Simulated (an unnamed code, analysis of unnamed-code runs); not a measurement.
## Rb2MnF5 (P4/mmm): a line between two Mn sites for an added electron

Question: does an added electron stay on the Mn atom where it is started in Rb2MnF5 (P4/mmm), and if so, how high is the barrier for a hop to another Mn site nearby? Model: a cell of 48 host atoms.

Main program and level: unnamed code; plane-wave PAW DFT, PBEsol+U; relaxation of all atoms of a supercell at fixed charge in a uniform background; PAW set soft_1.

## 1. The starting structure

The cell holds 48 atoms: 12 Rb, 6 Mn and 30 F. Its edges and angles: a = 8.513 Å, b = 8.513 Å, c = 12.534 Å, α = 90.0°, β = 90.0°, γ = 90.0°. It derives from Rb2MnF5 (space group P4/mmm). Nearest the centre at fractional (0.500, 0.500, 0.500): F24 at 0.00 Å, Mn22 at 2.09 Å, Mn38 at 2.09 Å, F25 at 2.80 Å, F30 at 2.80 Å, F32 at 2.80 Å, F28 at 2.80 Å, F48 at 2.80 Å.

Hubbard terms: Mn d 4.0 eV. They were chosen, not fitted, to curb self-interaction in the shells named, the trial site's among them. The two sites are Mn38 and Mn22. The cell's shortest repeat is 8.5 Å. The host's moments were started ferromagnetic, high spin; both sites carry the same spin direction.

## 2. The cell without the carrier

The neutral cell is relaxed first, from small random displacements, so that bond lengths and moments with the carrier can be set beside those of a relaxed cell without it.

File neutral.relax/input.yaml:

```yaml
crystal:
  lattice:
    - [6.01948886, 6.01948886, 0.0]
    - [-6.01948886, 6.01948886, 0.0]
    - [0.0, 0.0, 12.53387127]
  atoms:
    - { symbol: Rb, position: [0.25, 0.25, 0.166667] }
    - { symbol: Rb, position: [0.75, 0.75, 0.166667] }
    - { symbol: Rb, position: [0.25, 0.75, 0.166667] }
    - { symbol: Rb, position: [0.75, 0.25, 0.166667] }
    - { symbol: Mn, position: [0.0, 0.0, 0.0], spin: 4.0 }
    - { symbol: Mn, position: [0.5, 0.5, 0.0], spin: 4.0 }
    - { symbol: F, position: [0.0, 0.0, 0.166667] }
    - { symbol: F, position: [0.5, 0.5, 0.166667] }
    - { symbol: F, position: [0.280203, 0.5, 0.0] }
    - { symbol: F, position: [0.780203, 0.0, 0.0] }
    - { symbol: F, position: [0.0, 0.780203, 0.0] }
    - { symbol: F, position: [0.5, 0.280203, 0.0] }
    - { symbol: F, position: [0.219797, 0.0, 0.0] }
    - { symbol: F, position: [0.719797, 0.5, 0.0] }
    - { symbol: F, position: [0.0, 0.219797, 0.0] }
    - { symbol: F, position: [0.5, 0.719797, 0.0] }
    - { symbol: Rb, position: [0.25, 0.25, 0.5] }
    - { symbol: Rb, position: [0.75, 0.75, 0.5] }
    - { symbol: Rb, position: [0.25, 0.75, 0.5] }
    - { symbol: Rb, position: [0.75, 0.25, 0.5] }
    - { symbol: Mn, position: [0.0, 0.0, 0.333333], spin: 4.0 }
    - { symbol: Mn, position: [0.5, 0.5, 0.333333], spin: 4.0 }
    - { symbol: F, position: [0.0, 0.0, 0.5] }
    - { symbol: F, position: [0.5, 0.5, 0.5] }
    - { symbol: F, position: [0.280203, 0.5, 0.333333] }
    - { symbol: F, position: [0.780203, 0.0, 0.333333] }
    - { symbol: F, position: [0.0, 0.780203, 0.333333] }
    - { symbol: F, position: [0.5, 0.280203, 0.333333] }
    - { symbol: F, position: [0.219797, 0.0, 0.333333] }
    - { symbol: F, position: [0.719797, 0.5, 0.333333] }
    - { symbol: F, position: [0.0, 0.219797, 0.333333] }
    - { symbol: F, position: [0.5, 0.719797, 0.333333] }
    - { symbol: Rb, position: [0.25, 0.25, 0.833333] }
    - { symbol: Rb, position: [0.75, 0.75, 0.833333] }
    - { symbol: Rb, position: [0.25, 0.75, 0.833333] }
    - { symbol: Rb, position: [0.75, 0.25, 0.833333] }
    - { symbol: Mn, position: [0.0, 0.0, 0.666667], spin: 4.0 }
    - { symbol: Mn, position: [0.5, 0.5, 0.666667], spin: 4.0 }
    - { symbol: F, position: [0.0, 0.0, 0.833333] }
    - { symbol: F, position: [0.5, 0.5, 0.833333] }
    - { symbol: F, position: [0.280203, 0.5, 0.666667] }
    - { symbol: F, position: [0.780203, 0.0, 0.666667] }
    - { symbol: F, position: [0.0, 0.780203, 0.666667] }
    - { symbol: F, position: [0.5, 0.280203, 0.666667] }
    - { symbol: F, position: [0.219797, 0.0, 0.666667] }
    - { symbol: F, position: [0.719797, 0.5, 0.666667] }
    - { symbol: F, position: [0.0, 0.219797, 0.666667] }
    - { symbol: F, position: [0.5, 0.719797, 0.666667] }
basis:
  ecutwfc: 420
  xc_grid: 2
hamiltonian:
  xc: pbesol
  hubbard:
    sites: [{ species: Mn, l: d, u_eff: 4.0 }]
    projectors: ortho-atomic
  pseudopotentials: { kind: paw, paw: { folder: soft_1 }, xc_functional: pbe }
kpoints:
  mp_grid: { grid: [1, 1, 1] }
magnetization:
  spin_polarized: true
  initial_magnetization: 24
  spin_locking: { lock_magnetization: hard }
scf:
  occupations: { method: fermi_dirac, width: 0.01 }
  max_iter: 120
  lower_state_search: "off"
output:
  forces: true
relax:
  f_tol: 0.02
  max_steps: 70
  random_displacement: { amplitude: 0.04, seed: 2769 }
checkpoint:
  write: "../neutral.relax.run"
  compress: false
  write_wavefunctions: true
  write_every: 100000
```

Command:

```sh
$ dft run input.yaml --threads 4 --pin off --max-ram 9420MiB --backend cpu --events-out ev --progress --plain --runs-dir out
```

Numbers of over 12 decimals in the logs are rounded to 6 here.

The log of the run:

```text
[... repeated set-up lines and file paths are left out, and long positions are rounded to six places ...]
Engine: dft, x86_64-unknown-linux-gnu
Pseudopotentials: kind: paw
Pseudopotential: Rb, paw, valence charge 9, recommended cutoff 420 eV (normal), soft_1/Rb.paw
Pseudopotential: Mn, paw, valence charge 15, recommended cutoff 420 eV (normal), soft_1/Mn.paw
Pseudopotential: F, paw, valence charge 7, recommended cutoff 420 eV (normal), soft_1/F.paw
Functional definition: PBEsol
  exchange = pbesol_x
  correlation = pbesol_c
Crystal: 48 atoms, lattice volume = 908.311 Å³
Basis set: ecut = 420 eV, 17713 PW (Γ), exchange–correlation on 120×120×180 points (8 copies of the dense FFT grid, shifted against one another)
Bands: 264, of which v1, the nominal top of the filled ones, is band 204 counted from 1 (203 counted from 0)
Symmetry: 1 space group operations
k-points: 1
Non-local potential: Rb, projectors of the file, l = 0: 3, l = 1: 2, l = 2: 2
Non-local potential: Mn, projectors of the file, l = 0: 3, l = 1: 2, l = 2: 3, l = 3: 1
Non-local potential: F, projectors of the file, l = 0: 2, l = 1: 2, l = 2: 1
PAW form: soft (Blöchl's): semilocal exchange-correlation on the pseudo side does not see the compensation charge
PAW frozen core: Rb, regenerated for the run's functional, and the local potential with it (the file was generated under x = pbe(κ = 0.804, μ = 0.219515), c = pbe(β = 0.066725))
PAW frozen core: Mn, regenerated for the run's functional, and the local potential with it (the file was generated under x = pbe(κ = 0.804, μ = 0.219515), c = pbe(β = 0.066725))
[...]
atom  32  F      0.00011625     0.00044228     0.00042243
  [... 5 atoms left out ...]
  atom  38  Mn    -0.00005345     0.00006327    -0.00008307
  [... 2 atoms left out ...]
  atom  41  F      0.00044695    -0.00015231    -0.00023742
  [... 2 atoms left out ...]
  atom  44  F      0.00065114     0.00028703    -0.00001712
  [... 3 atoms left out ...]
  atom  48  F     -0.00013184    -0.00018575    -0.00045505
  max |Σ_I F_I| component: 2.61e-4 eV/Å
--- Band table (eV) ---
  k-point 0 ↑: bands = ["-78.0944", "-78.0943", "-78.0941", "-78.0941", [... 256 left out ...] "12.7414", "12.8645", "12.8646", "13.0025"]
  k-point 0 ↓: bands = ["-73.8443", "-73.8442", "-73.8440", "-73.8440", [... 256 left out ...] "12.7748", "12.9298", "12.9299", "13.0100"]
Occupation matrices written to <dir>
--- Relaxed structure (5 steps of the walk, 5 accepted, 0 SCFs on fresh bases) ---
  F+E_penalty+E_count = -85864.79707862 eV   max|allowed force component| = 1.623e-3 eV/Å
  atoms:
    - { symbol: Rb, position: [0.250259, 0.250217, 0.166987] }
    - { symbol: Rb, position: [0.750557, 0.749921, 0.167079] }
    [... 19 atoms left out ...]
    - { symbol: Mn, position: [0.500339, 0.500116, 0.333733] }
    [... 1 atom left out ...]
    - { symbol: F, position: [0.500356, 0.500501, 0.500403] }
    - { symbol: F, position: [0.280595, 0.500187, 0.333661] }
    [... 2 atoms left out ...]
    - { symbol: F, position: [0.500272, 0.280354, 0.334005] }
    [... 1 atom left out ...]
    - { symbol: F, position: [0.720113, 0.500102, 0.333820] }
    [... 1 atom left out ...]
    - { symbol: F, position: [0.500371, 0.719875, 0.333454] }
    [... 5 atoms left out ...]
    - { symbol: Mn, position: [0.499937, 0.500358, 0.667063] }
    [... 2 atoms left out ...]
    - { symbol: F, position: [0.280176, 0.500495, 0.666836] }
    [... 2 atoms left out ...]
    - { symbol: F, position: [0.499765, 0.280595, 0.667083] }
    [... 3 atoms left out ...]
    - { symbol: F, position: [0.500126, 0.720115, 0.667066] }
[key lines of the parts left out:]
SCF converged after 7 iterations
Magnetization: 24.0000 μB (216.0000 up, 192.0000 down)
Free energy (F): -85864.797079 eV
Fermi energy:    3.967743 (↑ 3.967743, ↓ 3.966429) eV
```

Elapsed: 20 s, on 4 threads of AMD EPYC 9B45 (Zen 5), shared host; peak memory 1.6 GiB; 73 s of CPU time.

The largest displacement from an ideal site is 0.013 Å.

## 3. The electron on the first site

The nearest neighbour or neighbours of the site start displaced and the site's starting moment is changed by the carrier's spin, since a carrier doesn't trap itself in the undistorted lattice.

File A.relax/input.yaml:

```yaml
crystal:
  lattice:
    - [6.01948886, 6.01948886, 0.0]
    - [-6.01948886, 6.01948886, 0.0]
    - [0.0, 0.0, 12.53387127]
  atoms:
    - { symbol: Rb, position: [0.250259, 0.250217, 0.166987] }
    - { symbol: Rb, position: [0.750557, 0.749921, 0.167079] }
    - { symbol: Rb, position: [0.250462, 0.750383, 0.167028] }
    - { symbol: Rb, position: [0.750149, 0.250083, 0.167029] }
    - { symbol: Mn, position: [-2.8e-05, 0.000248, 0.000373], spin: 4.0 }
    - { symbol: Mn, position: [0.500064, 0.500156, 0.000404], spin: 4.0 }
    - { symbol: F, position: [0.001058, 0.000487, 0.167055] }
    - { symbol: F, position: [0.500711, 0.499461, 0.167073] }
    - { symbol: F, position: [0.280295, 0.500255, 0.000749] }
    - { symbol: F, position: [0.780209, 7.5e-05, 0.001008] }
    - { symbol: F, position: [0.000172, 0.780498, 0.000515] }
    - { symbol: F, position: [0.499958, 0.280396, 0.00011] }
    - { symbol: F, position: [0.219738, 0.00042, -0.000266] }
    - { symbol: F, position: [0.719824, 0.5001, 9.6e-05] }
    - { symbol: F, position: [-0.000181, 0.219989, 0.000256] }
    - { symbol: F, position: [0.500129, 0.719909, 0.000689] }
    - { symbol: Rb, position: [0.250194, 0.250203, 0.500387] }
    - { symbol: Rb, position: [0.750387, 0.750099, 0.500318] }
    - { symbol: Rb, position: [0.250356, 0.75037, 0.500332] }
    - { symbol: Rb, position: [0.750231, 0.250207, 0.500392] }
    - { symbol: Mn, position: [0.000507, 0.000258, 0.333713], spin: 4.0 }
    - { symbol: Mn, position: [0.500339, 0.500116, 0.333733], spin: 4.0 }
    - { symbol: F, position: [0.000741, 4.3e-05, 0.500377] }
    - { symbol: F, position: [0.500356, 0.500501, 0.490829] }
    - { symbol: F, position: [0.280595, 0.500187, 0.333661] }
    - { symbol: F, position: [0.780758, 0.00021, 0.333641] }
    - { symbol: F, position: [0.00049, 0.780488, 0.333608] }
    - { symbol: F, position: [0.500272, 0.280354, 0.334005] }
    - { symbol: F, position: [0.220277, 0.000277, 0.333807] }
    - { symbol: F, position: [0.720113, 0.500102, 0.33382] }
    - { symbol: F, position: [0.00042, 0.220017, 0.33386] }
    - { symbol: F, position: [0.500371, 0.719875, 0.333454] }
    - { symbol: Rb, position: [0.249563, 0.250552, 0.833686] }
    - { symbol: Rb, position: [0.750059, 0.750033, 0.833684] }
    - { symbol: Rb, position: [0.25004, 0.750357, 0.833762] }
    - { symbol: Rb, position: [0.749502, 0.249848, 0.833604] }
    - { symbol: Mn, position: [-8.8e-05, 0.000126, 0.667039], spin: 4.0 }
    - { symbol: Mn, position: [0.499937, 0.500358, 0.667063], spin: 5.0 }
    - { symbol: F, position: [-0.001386, 3.1e-05, 0.833699] }
    - { symbol: F, position: [0.4994, 0.500579, 0.84331] }
    - { symbol: F, position: [0.266056, 0.500495, 0.666836] }
    - { symbol: F, position: [0.780143, -2.5e-05, 0.666469] }
    - { symbol: F, position: [0.000119, 0.780371, 0.667028] }
    - { symbol: F, position: [0.499765, 0.266474, 0.667083] }
    - { symbol: F, position: [0.219662, 0.000338, 0.66757] }
    - { symbol: F, position: [0.733812, 0.500141, 0.667306] }
    - { symbol: F, position: [-0.000257, 0.219889, 0.66705] }
    - { symbol: F, position: [0.500126, 0.734235, 0.667066] }
total_charge: -1
basis:
  ecutwfc: 420
  xc_grid: 2
hamiltonian:
  xc: pbesol
  hubbard:
    sites: [{ species: Mn, l: d, u_eff: 4.0 }]
    projectors: ortho-atomic
  pseudopotentials: { kind: paw, paw: { folder: soft_1 }, xc_functional: pbe }
kpoints:
  mp_grid: { grid: [1, 1, 1] }
magnetization:
  spin_polarized: true
  initial_magnetization: 25
  spin_locking: { lock_magnetization: hard }
scf:
  occupations: { method: fermi_dirac, width: 0.01 }
  max_iter: 120
  lower_state_search: "off"
output:
  forces: true
relax:
  f_tol: 0.015
  max_steps: 70
  escape_saddle: false
checkpoint:
  write: "../A.relax.run"
  compress: false
  write_wavefunctions: true
  write_every: 100000
```

The log of the run:

```text
[...]
Crystal: 48 atoms, lattice volume = 908.311 Å³
Basis set: ecut = 420 eV, 17713 PW (Γ), exchange–correlation on 120×120×180 points (8 copies of the dense FFT grid, shifted against one another)
Bands: 265, of which v1, the nominal top of the filled ones, is band 205 counted from 1 (204 counted from 0)
Symmetry: 1 space group operations
[...]
k-points: 1
[...]
Starting moments: Σ|m| = 25 μB on 6 of 48 sites
[...]
SCF iter   1: F=—  HF=-85955.424679 eV  |F-HF|=—  |Δ(HF+E_count)|=         —  Δρ=2.45e-1 (↑1.06e-1 ↓2.45e-1)  dr2=1.13e3  dr2_m=5.03e1  M=25.000 μB ∫|m|=25.212 μB  β_m=0.30  ethr=3.10e-3  ⟨swp⟩=6.0  Hψ=2048  notcnv=0  defer=22
[...]
SCF iter  22: F=-85859.950603 eV  HF=-85859.950607 eV  |F-HF|=4.27e-6  |Δ(HF+E_count)|=   2.10e-6  Δρ=1.94e-5 (↑1.94e-5 ↓2.62e-6)  dr2=5.32e-6  dr2_m=7.61e-7  M=25.000 μB ∫|m|=25.978 μB  ethr=1.38e-9  ⟨swp⟩=2.0  Hψ=1379  notcnv=0
SCF 1 converged in 22 iterations: F = -85859.950603 eV  dr2 = 5.32e-6
[...]
relax step   1: F+E_penalty+E_count = -85859.95060298 eV  Δ(F+E_penalty+E_count) = +0.000e0 eV  max|allowed force component| = 1.046e0 eV/Å  Δτ_max = 0.0000 Å  (22 SCF iters, dr2 threshold 5.63e-6 eV, accepted)
[...]
relax step   2: F+E_penalty+E_count = -85860.10565573 eV  Δ(F+E_penalty+E_count) = -1.551e-1 eV  max|allowed force component| = 6.490e-1 eV/Å  Δτ_max = 0.1900 Å  (9 SCF iters, dr2 threshold 6.84e-5 eV, accepted)
relax step   3: F+E_penalty+E_count = -85860.23894846 eV  Δ(F+E_penalty+E_count) = -1.333e-1 eV  max|allowed force component| = 2.330e-1 eV/Å  Δτ_max = 0.0723 Å  (12 SCF iters, dr2 threshold 2.63e-5 eV, accepted)
relax step   4: F+E_penalty+E_count = -85860.22178647 eV  Δ(F+E_penalty+E_count) = +1.716e-2 eV  max|allowed force component| = 5.724e-1 eV/Å  Δτ_max = 0.0808 Å  (7 SCF iters, dr2 threshold 6.99e-6 eV, rejected (line search))
relax step   5: F+E_penalty+E_count = -85860.28523802 eV  Δ(F+E_penalty+E_count) = -4.629e-2 eV  max|allowed force component| = 1.168e-1 eV/Å  Δτ_max = 0.0394 Å  (9 SCF iters, accepted)
relax step   6: F+E_penalty+E_count = -85860.29216105 eV  Δ(F+E_penalty+E_count) = -6.923e-3 eV  max|allowed force component| = 5.906e-2 eV/Å  Δτ_max = 0.0180 Å  (7 SCF iters, dr2 threshold 1.76e-6 eV, accepted)
relax step   7: F+E_penalty+E_count = -85860.29335651 eV  Δ(F+E_penalty+E_count) = -1.195e-3 eV  max|allowed force component| = 1.501e-2 eV/Å  Δτ_max = 0.0053 Å  (6 SCF iters, dr2 threshold 8.76e-7 eV, accepted)
SCF iter   1: F=—  HF=-85860.292900 eV  |F-HF|=—  |Δ(HF+E_count)|=         —  Δρ=9.43e-5 (↑9.43e-5 ↓7.43e-5)  dr2=1.47e-4  dr2_m=1.05e-5  M=25.000 μB ∫|m|=26.004 μB  β_m=0.30  ethr=1.08e-6  ⟨swp⟩=4.0  Hψ=1073  notcnv=0  defer=88
[...]
SCF iter   6: F=-85860.293510 eV  HF=-85860.293510 eV  |F-HF|=1.33e-8  |Δ(HF+E_count)|=   1.34e-8  Δρ=1.52e-6 (↑1.52e-6 ↓9.94e-7)  dr2=3.33e-8  dr2_m=3.46e-9  M=25.000 μB ∫|m|=26.004 μB  ethr=2.44e-11  ⟨swp⟩=3.0  Hψ=1354  notcnv=0
SCF 8 converged in 6 iterations: F = -85860.293510 eV  dr2 = 3.33e-8
relax step   8: F+E_penalty+E_count = -85860.29351001 eV  Δ(F+E_penalty+E_count) = -1.535e-4 eV  max|allowed force component| = 4.512e-3 eV/Å  Δτ_max = 0.0014 Å  (6 SCF iters, accepted)
NSCF: frozen V_eff on 1 k-points
[...]
SCF converged after 6 iterations
[...]
Magnetization: 25.0000 μB (217.0000 up, 192.0000 down)
Absolute magnetization: 26.0561 μB (∫|ρ↑−ρ↓|, with the PAW one-centre terms)
[...]
Per-site moments (μB) at R_I (Å): [(0.00046429, 1.227053), (0.000464126, 1.226879), (0.000463839, 1.226848), [... 45 left out ...]
Free energy (F): -85860.293510 eV
[...]
Internal energy: -85860.293510 eV  (E = F + TS)
E sigma→0 (E₀):  -85860.293510 eV
Fermi energy:    4.437695 (↑ 4.437695, ↓ 4.275773) eV
[...]
--- Forces (eV/Å), atoms counted from 1 ---
  atom   1  Rb     0.00008302    -0.00098628    -0.00000802
  atom   2  Rb     0.00006734     0.00103512     0.00002912
  [... 19 atoms left out ...]
  atom  22  Mn    -0.00012576    -0.00000845     0.00264245
  [... 1 atom left out ...]
  atom  24  F     -0.00024201    -0.00064287    -0.00450975
  atom  25  F     -0.00062336    -0.00056062     0.00047246
  [... 2 atoms left out ...]
  atom  28  F      0.00060371    -0.00070864     0.00048920
  [... 1 atom left out ...]
  atom  30  F      0.00059048     0.00072618     0.00086210
  [... 1 atom left out ...]
  atom  32  F     -0.00066572     0.00048735     0.00081505
  [... 5 atoms left out ...]
  atom  38  Mn    -0.00000519     0.00013899     0.00004059
  [... 2 atoms left out ...]
  atom  41  F      0.00027332     0.00025138     0.00033322
  [... 2 atoms left out ...]
  atom  44  F     -0.00021793     0.00027845    -0.00003124
  [... 1 atom left out ...]
  atom  46  F     -0.00032027    -0.00020455    -0.00035368
  [... 2 atoms left out ...]
  max |Σ_I F_I| component: 2.39e-5 eV/Å
--- Band table (eV) ---
[...]
Occupation matrices written to <dir>
--- Relaxed structure (8 steps of the walk, 7 accepted, 0 SCFs on fresh bases) ---
  F+E_penalty+E_count = -85860.29351001 eV   max|allowed force component| = 4.512e-3 eV/Å
  atoms:
    - { symbol: Rb, position: [0.249810, 0.249529, 0.167032] }
    - { symbol: Rb, position: [0.750951, 0.750630, 0.167068] }
    [... 19 atoms left out ...]
    - { symbol: Mn, position: [0.500321, 0.500136, 0.333280] }
    [... 1 atom left out ...]
    - { symbol: F, position: [0.500135, 0.500485, 0.497735] }
    - { symbol: F, position: [0.280389, 0.500162, 0.331336] }
    [... 2 atoms left out ...]
    - { symbol: F, position: [0.500311, 0.280187, 0.331747] }
    [... 1 atom left out ...]
    - { symbol: F, position: [0.720280, 0.500130, 0.331678] }
    [... 1 atom left out ...]
    - { symbol: F, position: [0.500344, 0.720077, 0.331268] }
    [... 5 atoms left out ...]
    - { symbol: Mn, position: [0.499922, 0.500305, 0.667049] }
    [... 2 atoms left out ...]
    - { symbol: F, position: [0.255466, 0.500273, 0.666900] }
    [... 2 atoms left out ...]
    - { symbol: F, position: [0.499936, 0.255857, 0.667057] }
    [... 1 atom left out ...]
    - { symbol: F, position: [0.744374, 0.500243, 0.667199] }
    [... 2 atoms left out ...]
```

Elapsed: 33 s, on 4 threads; peak memory 1.7 GiB.

The steps of the relaxation:

| step | energy less that of the first step (eV) | largest force component (eV/Å) |
| --- | --- | --- |
| 1 | 0.0000 | 1.0458 |
| 2 | -0.1551 | 0.6490 |
| 3 | -0.2883 | 0.2330 |
| 4 | -0.2712 | 0.5724 |
| 5 | -0.3346 | 0.1168 |
| 6 | -0.3416 | 0.0591 |
| 7 | -0.3428 | 0.0150 |
| 8 | -0.3429 | 0.0045 |

Relaxation step 4 was tried and not accepted.

The atoms that moved most (Å):

| atom | dx | dy | dz | length |
| --- | --- | --- | --- | --- |
| Rb18 | -0.002 | -0.055 | 0.128 | 0.139 |
| Rb20 | -0.055 | 0.000 | 0.127 | 0.139 |
| Rb19 | 0.052 | -0.002 | 0.128 | 0.139 |
| Rb35 | 0.053 | -0.002 | -0.128 | 0.139 |
| Rb17 | -0.001 | 0.053 | 0.128 | 0.138 |
| Rb34 | -0.003 | -0.053 | -0.128 | 0.138 |
| Rb33 | 0.003 | 0.054 | -0.127 | 0.138 |
| Rb36 | -0.053 | 0.004 | -0.127 | 0.137 |

The moves above count from the input, in which the site's nearest neighbours were already displaced; the distances below compare with the cell without the carrier.

Distances from Mn38 without and with the electron:

| atom | without (Å) | with (Å) |
| --- | --- | --- |
| F46 | 1.87 | 2.08 |
| F48 | 1.87 | 2.08 |
| F41 | 1.87 | 2.08 |
| F44 | 1.87 | 2.08 |
| F24 | 2.09 | 2.12 |
| F40 | 2.09 | 2.12 |

The largest changes of the moments are 0.86 μB on Mn38, 0.03 μB on Mn37 and 0.02 μB on F41. The largest part sits on the chosen site.

(Part 1 of 2 ends here.)

[Logs are printed without paths, hosts, clocks, repeated set-up lines and the standing remarks that a program may print on its own settings, such as how far it seeks lower states.]

[Hosts, paths, dates, database ids (printed as entryN), source tags and the programs' standing remarks are cut or masked in the printed files.]
